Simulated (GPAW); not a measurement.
## STM contrast on SbI3 monolayer

Wanted: filled- and empty-state images of SbI3 monolayer, with its work function.

Calculated with GPAW 26.7.0; GPAW, PAW setups; layer in a repeated cell with vacuum, relaxation of atoms and in-plane cell, in the first sound run; inputs show where later runs differ.

### Step 1. Starting point

The cell holds 8 atoms: 6 I and 2 Sb. Its edges and angles: a = 6.907 Å, b = 6.907 Å, c = 19.149 Å, α = 90.0°, β = 90.0°, γ = 120.0°. Vacuum lies along c.

Structure file:

```cif
data_structure
_symmetry_space_group_name_H-M 'P 1'
_symmetry_Int_Tables_number 1
_cell_length_a 6.9067
_cell_length_b 6.9067
_cell_length_c 19.1495
_cell_angle_alpha 90.000
_cell_angle_beta 90.000
_cell_angle_gamma 120.000
_cell_volume 791.11
loop_
_atom_site_label
_atom_site_type_symbol
_atom_site_fract_x
_atom_site_fract_y
_atom_site_fract_z
_atom_site_occupancy
I1 I 0.64000 0.00000 0.41777 1
I2 I 0.00000 0.64000 0.41777 1
I3 I 0.36000 0.36000 0.41777 1
Sb4 Sb 0.33333 0.66667 0.50000 1
Sb5 Sb 0.66667 0.33333 0.50000 1
I6 I 0.36000 0.00000 0.58223 1
I7 I 0.00000 0.36000 0.58223 1
I8 I 0.64000 0.64000 0.58223 1
```

### Step 2. Relaxing the atoms

Forces are removed first; all later runs use this geometry.

Contents of run.py:

```python
import json
import numpy as np
from ase import Atoms
from ase.filters import FrechetCellFilter
from ase.optimize import BFGS
from gpaw import GPAW, PW

slab = Atoms(
    ['I', 'I', 'I', 'Sb', 'Sb', 'I', 'I', 'I'],
    positions=[
        [4.42032, 0.00000, 8.00000],
        [-2.21016, 3.82811, 8.00000],
        [1.24321, 2.15331, 8.00000],
        [-0.00000, 3.98761, 9.57474],
        [3.45338, 1.99381, 9.57474],
        [2.48643, 0.00000, 11.14948],
        [-1.24321, 2.15331, 11.14948],
        [2.21016, 3.82811, 11.14948]],
    cell=[[6.90675, 0.0, 0.0], [-3.45337, 5.98142, 0.0], [0.0, 0.0, 19.1495]],
    pbc=[True, True, True])

slab.calc = GPAW(mode=PW(600), xc='PBE', kpts={'size': (6, 6, 1), 'gamma': True},
                 occupations={'name': 'fermi-dirac', 'width': 0.05}, nbands='160%',
                 convergence={'density': 1e-05}, maxiter=200,
                 symmetry={'tolerance': 1e-3}, txt='slab.txt')
result = {}
# The in-plane cell is free; stress needs a cell that repeats along all three vectors
path = []
opt = BFGS(FrechetCellFilter(slab, mask=[1, 1, 0, 0, 0, 1]), maxstep=0.2)
opt.attach(lambda: path.append((slab.get_potential_energy(), slab.positions.tolist(), slab.get_forces().tolist())))
result['relaxed'] = bool(opt.run(fmax=0.02, steps=45))
result['path'] = path
result['cell'] = slab.cell.tolist()
print('in-plane lattice', slab.cell.cellpar().round(4)[[0, 1, 5]])
energy = slab.get_potential_energy()
fermi = slab.calc.get_fermi_level()
v = slab.calc.get_electrostatic_potential().mean((0, 1)) - fermi
n = slab.calc.get_pseudo_density().mean((0, 1))
L = slab.cell[2, 2]
z = np.arange(len(v)) * L / len(v)
low, high = slab.positions[:, 2].min(), slab.positions[:, 2].max()
below, above = np.interp([low - 5.8, high + 5.8], z, v)
slopes = [np.interp(x, z, np.gradient(v, z)) for x in (low - 5.8, high + 5.8)]
eps = np.array([[slab.calc.get_eigenvalues(k, s) for k in range(len(slab.calc.get_ibz_k_points()))]
                for s in range(slab.calc.get_number_of_spins())]) - fermi
top, bottom = eps[eps < 0].max(), eps[eps > 0].min()
dipole = slab.get_dipole_moment()[2]
print(f'energy {energy:.4f} eV, Fermi level {fermi:.4f} eV, dipole {dipole:.5f} e A')
print(f'potential 5.8 A off the faces, from the Fermi level: lower {below:.4f} eV, upper {above:.4f} eV')
print(f'slope of the potential there: lower {slopes[0]:.5f}, upper {slopes[1]:.5f} eV/A')
print(f'nearest levels on the mesh: {top:.4f} and {bottom:.4f} eV')
print('magnetic moment', round(slab.get_magnetic_moment(), 3))
result.update(energy=energy, fermi=fermi, dipole=dipole, below=below, above=above, slopes=slopes, edges=[top, bottom],
              z=z.tolist(), v=v.tolist(), n=n.tolist(), positions=slab.positions.tolist(),
              forces=slab.get_forces(apply_constraint=False).tolist(), moments=slab.get_magnetic_moments().tolist())
json.dump(result, open('result.json', 'w'))
```

On the command line:

```
OMP_NUM_THREADS=1 OPENBLAS_NUM_THREADS=1 python run.py
```

The program printed:

```text
Step          Energy          fmax
BFGS:    0      -15.949078        3.889143
BFGS:    1      -17.381349        3.144117
BFGS:    2      -20.125296        1.148187
BFGS:    3      -20.453279        0.567001
BFGS:    4      -20.492229        0.356207
BFGS:    5      -20.498587        0.303572
BFGS:    6      -20.513810        0.211164
BFGS:    7      -20.543402        0.271453
BFGS:    8      -20.592574        0.290657
BFGS:    9      -20.645620        0.215432
BFGS:   10      -20.671865        0.086039
BFGS:   11      -20.675318        0.045173
BFGS:   12      -20.675696        0.043114
BFGS:   13      -20.675949        0.041580
BFGS:   14      -20.676481        0.038242
BFGS:   15      -20.677703        0.032448
BFGS:   16      -20.679400        0.036723
BFGS:   17      -20.680935        0.023341
BFGS:   18      -20.681396        0.006992
in-plane lattice [  7.6608   7.6608 120.    ]
energy -20.6814 eV, Fermi level -2.1855 eV, dipole -0.00018 e A
potential 5.8 A off the faces, from the Fermi level: lower 5.0973 eV, upper 5.0979 eV
slope of the potential there: lower -0.00018, upper -0.00010 eV/A
nearest levels on the mesh: -1.1671 and 1.0746 eV
magnetic moment 0.0
```

Run time: 83 min. Hardware: 1 thread of Arm Neoverse V1, shared host; peak memory 1.3 GiB.

Numbers from this step:

| Quantity | Value |
| --- | --- |
| dipole along the normal | -1.83e-4 e·Å |
| levels nearest the Fermi level on the mesh | -1.167, 1.075 eV from the Fermi level |

The electrostatic potential energy of an electron (without an applied field's), less the Fermi level, planar mean by z:

| z (Å) | electrostatic potential energy of an electron (without an applied field's), less the Fermi level, planar mean (eV) |
| --- | --- |
| 0.0 | 5.10 |
| 0.5 | 5.10 |
| 1.0 | 5.10 |
| 1.5 | 5.10 |
| 2.0 | 5.10 |
| 2.5 | 5.10 |
| 3.0 | 5.10 |
| 3.5 | 5.10 |
| 4.0 | 5.10 |
| 4.5 | 5.09 |
| 5.0 | 5.08 |
| 5.5 | 5.04 |
| 6.0 | 4.86 |
| 6.5 | 4.04 |
| 7.0 | 0.679 |
| 7.5 | -8.60 |
| 8.0 | -10.3 |
| 8.5 | -1.97 |
| 9.0 | -1.65 |
| 9.5 | -6.07 |
| 10.0 | -3.00 |
| 10.5 | -0.925 |
| 11.0 | -7.53 |
| 11.5 | -11.1 |
| 12.0 | -1.47 |
| 12.5 | 3.46 |
| 13.0 | 4.72 |
| 13.5 | 5.01 |
| 14.0 | 5.08 |
| 14.5 | 5.09 |
| 15.0 | 5.10 |
| 15.5 | 5.10 |
| 16.0 | 5.10 |
| 16.5 | 5.10 |
| 17.0 | 5.10 |
| 17.5 | 5.10 |
| 18.0 | 5.10 |
| 18.5 | 5.10 |
| 19.0 | 5.10 |

The pseudo valence density, planar mean oscillates, so the rows of the table below give means over windows of 1.11 Å about each position, cut where the curve ends. Its maxima inside the range that stand out by 2 % of the span (Å: e/Å³): 7.4: 0.225, 8.4: 0.253, 9.6: 0.636, 10.8: 0.253, 11.8: 0.225. Its minima: 7.7: 0.120, 8.9: 0.200, 10.3: 0.200, 11.5: 0.120.

Table of pseudo valence density, planar mean by z; means over each step:

| z (Å) | pseudo valence density, planar mean (e/Å³) |
| --- | --- |
| 3.88 | 3.4e-5 |
| 4.99 | 9.5e-4 |
| 6.10 | 0.0239 |
| 7.21 | 0.164 |
| 8.32 | 0.206 |
| 9.43 | 0.425 |
| 10.54 | 0.232 |
| 11.65 | 0.172 |
| 12.76 | 0.0512 |
| 13.87 | 0.00213 |
| 14.98 | 8.0e-5 |
| 16.09 | 3.0e-6 |

The relaxation lowered the energy of the cell by 4.73 eV (energies extrapolated to zero smearing; the optimiser's log prints free energies). The largest force left on a free atom is 0.0024 eV/Å.

### Step 3. The slab's potential

With the geometry fixed, the planar mean of the potential gives the vacuum level on each side.

This step: GPAW, PAW setups; slab in vacuum (GPAW 26.7.0).

The cell differs from the one that the last finished run ended in (c 19.149 → 19.581 Å).

Contents of run.py:

```python
import json
import numpy as np
from ase import Atoms
from ase.dft.stm import STM
from gpaw import GPAW, PW

slab = Atoms(
    ['I', 'I', 'I', 'Sb', 'Sb', 'I', 'I', 'I'],
    positions=[
        [4.95158, -0.00000, 8.00000],
        [-2.47579, 4.28820, 8.00000],
        [1.35459, 2.34622, 8.00000],
        [-0.00000, 4.42294, 9.79033],
        [3.83039, 2.21148, 9.79033],
        [2.70918, -0.00000, 11.58066],
        [-1.35459, 2.34622, 11.58066],
        [2.47579, 4.28820, 11.58066]],
    cell=[[7.66077, -0.0, 0.0], [-3.83038, 6.63442, 0.0], [0.0, 0.0, 19.5807]],
    pbc=[True, True, False])

slab.calc = GPAW(mode=PW(400), xc='PBE', kpts={'size': (6, 6, 1), 'gamma': True},
                 occupations={'name': 'fermi-dirac', 'width': 0.05}, nbands='160%',
                 convergence={'density': 1e-05}, maxiter=200,
                 poissonsolver={'dipolelayer': 'xy'},
                 symmetry={'tolerance': 1e-3}, txt='slab.txt')
result = {}
energy = slab.get_potential_energy()
fermi = slab.calc.get_fermi_level()
v = slab.calc.get_electrostatic_potential().mean((0, 1)) - fermi
n = slab.calc.get_pseudo_density().mean((0, 1))
L = slab.cell[2, 2]
z = np.arange(len(v)) * L / len(v)
low, high = slab.positions[:, 2].min(), slab.positions[:, 2].max()
below, above = np.interp([low - 5.8, high + 5.8], z, v)
slopes = [np.interp(x, z, np.gradient(v, z)) for x in (low - 5.8, high + 5.8)]
eps = np.array([[slab.calc.get_eigenvalues(k, s) for k in range(len(slab.calc.get_ibz_k_points()))]
                for s in range(slab.calc.get_number_of_spins())]) - fermi
top, bottom = eps[eps < 0].max(), eps[eps > 0].min()
dipole = slab.get_dipole_moment()[2]
print(f'energy {energy:.4f} eV, Fermi level {fermi:.4f} eV, dipole {dipole:.5f} e A')
print(f'potential 5.8 A off the faces, from the Fermi level: lower {below:.4f} eV, upper {above:.4f} eV')
print(f'slope of the potential there: lower {slopes[0]:.5f}, upper {slopes[1]:.5f} eV/A')
print(f'nearest levels on the mesh: {top:.4f} and {bottom:.4f} eV')
print('magnetic moment', round(slab.get_magnetic_moment(), 3))
result.update(energy=energy, fermi=fermi, dipole=dipole, below=below, above=above, slopes=slopes, edges=[top, bottom],
              z=z.tolist(), v=v.tolist(), n=n.tolist(), positions=slab.positions.tolist(),
              forces=slab.get_forces(apply_constraint=False).tolist(), moments=slab.get_magnetic_moments().tolist())

# Images need the states of the whole zone, up to time reversal
slab.calc = slab.calc.fixed_density(symmetry={'point_group': False}, txt='states.txt', nbands='280%',
                                    convergence={'bands': 'CBM+2.3'})
stm = STM(slab)
result['stm'] = []
for bias in [-1.5, 2.0]:
    height = high + 3.5
    current = stm.get_averaged_current(bias, height)
    x, y, h = stm.scan(bias, current)
    i, f = divmod(height / L * stm.ldos.shape[2], 1)
    I = abs((1 - f) * stm.ldos[:, :, int(i)] + f * stm.ldos[:, :, int(i) + 1])
    print(f'bias {bias} V: mean current at 3.5 A {current:.4e}, corrugation {np.ptp(h):.4f} A')
    result['stm'].append(dict(bias=bias, current=current, h=(h - high).tolist(), I=I.tolist()))
json.dump(result, open('result.json', 'w'))
```

The program printed:

```text
energy -20.4252 eV, Fermi level -2.2429 eV, dipole -0.00089 e A
potential 5.8 A off the faces, from the Fermi level: lower 5.0886 eV, upper 5.0938 eV
slope of the potential there: lower -0.00007, upper 0.00007 eV/A
nearest levels on the mesh: -1.1741 and 1.0685 eV
magnetic moment 0.0
bias -1.5 V: mean current at 3.5 A 4.5804e-06, corrugation 0.8660 A
bias 2.0 V: mean current at 3.5 A 5.0194e-05, corrugation 0.5170 A
```

The job ended after 13 min (1 thread; peak memory 1.3 GiB).

Numbers from this step:

| Item | Value |
| --- | --- |
| dipole along the normal | -8.92e-4 e·Å |
| levels nearest the Fermi level on the mesh | -1.174, 1.069 eV from the Fermi level |
| upper work function | 5.094 eV |
| lower work function | 5.089 eV |
| corrugation -1.5 | 0.8660 Å |
| corrugation 2 | 0.5170 Å |
| upper ionisation energy | 6.268 eV |

The electrostatic potential energy of an electron (without an applied field's), less the Fermi level, planar mean by z:

z (Å), electrostatic potential energy of an electron (without an applied field's), less the Fermi level, planar mean (eV) and a bar from the least value:
```
      0.0        5.1 ##############################
      0.5        5.1 ##############################
      1.0        5.1 ##############################
      1.5        5.1 ##############################
      2.0        5.1 ##############################
      2.5        5.1 ##############################
      3.0        5.1 ##############################
      3.5        5.1 ##############################
      4.0        5.1 ##############################
      4.5        5.1 ##############################
      5.0        5.1 ##############################
      5.5        5.1 ##############################
      6.0        5.0 ##############################
      6.5        4.5 #############################
      7.0        2.7 ##########################
      7.5       -4.0 ##############
      8.0      -12.0 
      8.5       -5.0 ############
      9.0       -0.7 ####################
      9.5       -4.4 #############
     10.0       -5.2 ############
     10.5       -0.9 ####################
     11.0       -3.7 ###############
     11.5      -11.8 
     12.0       -5.7 ###########
     12.5        2.0 #########################
     13.0        4.4 #############################
     13.5        4.9 ##############################
     14.0        5.1 ##############################
     14.5        5.1 ##############################
     15.0        5.1 ##############################
     15.5        5.1 ##############################
     16.0        5.1 ##############################
     16.5        5.1 ##############################
     17.0        5.1 ##############################
     17.5        5.1 ##############################
     18.0        5.1 ##############################
     18.5        5.1 ##############################
     19.0        5.1 ##############################
```

The pseudo valence density, planar mean oscillates, so the rows of the table below give means over windows of 1.12 Å about each position, cut where the curve ends. Its maxima inside the range that stand out by 2 % of the span (Å: e/Å³): 7.5: 0.227, 8.6: 0.255, 9.8: 0.636, 11.0: 0.255, 12.0: 0.227. Its minima: 8.0: 0.112, 9.0: 0.200, 10.6: 0.200, 11.6: 0.112.

The pseudo valence density, planar mean by z; means over each step:

| z (Å) | pseudo valence density, planar mean (e/Å³) |
| --- | --- |
| 3.92 | 2.0e-5 |
| 5.04 | 5.9e-4 |
| 6.16 | 0.0154 |
| 7.28 | 0.153 |
| 8.40 | 0.197 |
| 9.52 | 0.402 |
| 10.64 | 0.251 |
| 11.76 | 0.177 |
| 12.88 | 0.0660 |
| 14.00 | 0.00285 |
| 15.12 | 1.0e-4 |
| 16.24 | 3.8e-6 |

Tip height over the top atom over a1 and a2. Sample bias -1.5 V, constant current at the mean current 3.5 Å over the top atom.

Ten even steps from '0' (2.96 Å) to '9' (3.81 Å), each cell a mean:
```
233466789999999876532000123444443332
334567889999988765321123345555554433
344567788888876643222345566776665543
444566777777655432234567788887766544
334455666665443223356778889888876544
323344444443211134567889999998876543
111223332221001245678899999988765432
000122222110012356788999999987754310
012333333221123456788999998876543100
344555554432223456778888887765432112
566777665433223455677777766543222345
788888776543212334556665544322234567
899988876532101123344443322123456788
999998775431000012232221111234567899
999988765321001122222110012346788999
999887654322223344333211113456789999
988766543334455555554322223567888999
877654444456677777655432234567788888
665444445677888887765432234556777777
443334566788999888765421123455666655
323345678899999988764310012344444443
223456788999999987653200012334443332
```
Columns: a1 from 0 to 0.972; rows upwards: a2 from 0 to 0.972.

Local density of states summed over the bias window over a1 and a2. Sample bias -1.5 V, constant height 3.5 Å over the top atom.

Ten even steps from '0' (0.13 × 1e-5 arbitrary) to '9' (1.19 × 1e-5 arbitrary), each cell a mean:
```
001123467899987643210000001111111100
111234567888765432100000112222221111
111234556666543211000112233333322111
111223444444321100011234455555432211
111122233322110000112356677765543211
000111111110000001234578898876543211
000000000000000012345789999876432110
000000000000000112456899998765321100
000011110000000123456788877543210000
111222211100000123455666654432100000
233333322110000112344444433211000112
556655432210000011222222211000011234
778776543210000001111111000000123456
999876532110000000000000000001235678
999865432100000000000000000012456799
987654321100001111110000000123467899
765432211111122222211000001124567788
543321111122334443321100001223456665
322111112334556654432100001123344443
111111223456777765432100001112222222
100112245678998865421000000111111111
000122356799998764321000000111111100
```
Columns: a1 from 0 to 0.972; rows upwards: a2 from 0 to 0.972.

(Continued in part 2 of 2.)

[Logs are printed without paths, hosts, clocks, repeated set-up lines and the standing remarks that a program may print on its own settings, such as how far it seeks lower states.]

[Hosts, paths, dates, database ids (printed as entryN), source tags and the programs' standing remarks are cut or masked in the printed files.]
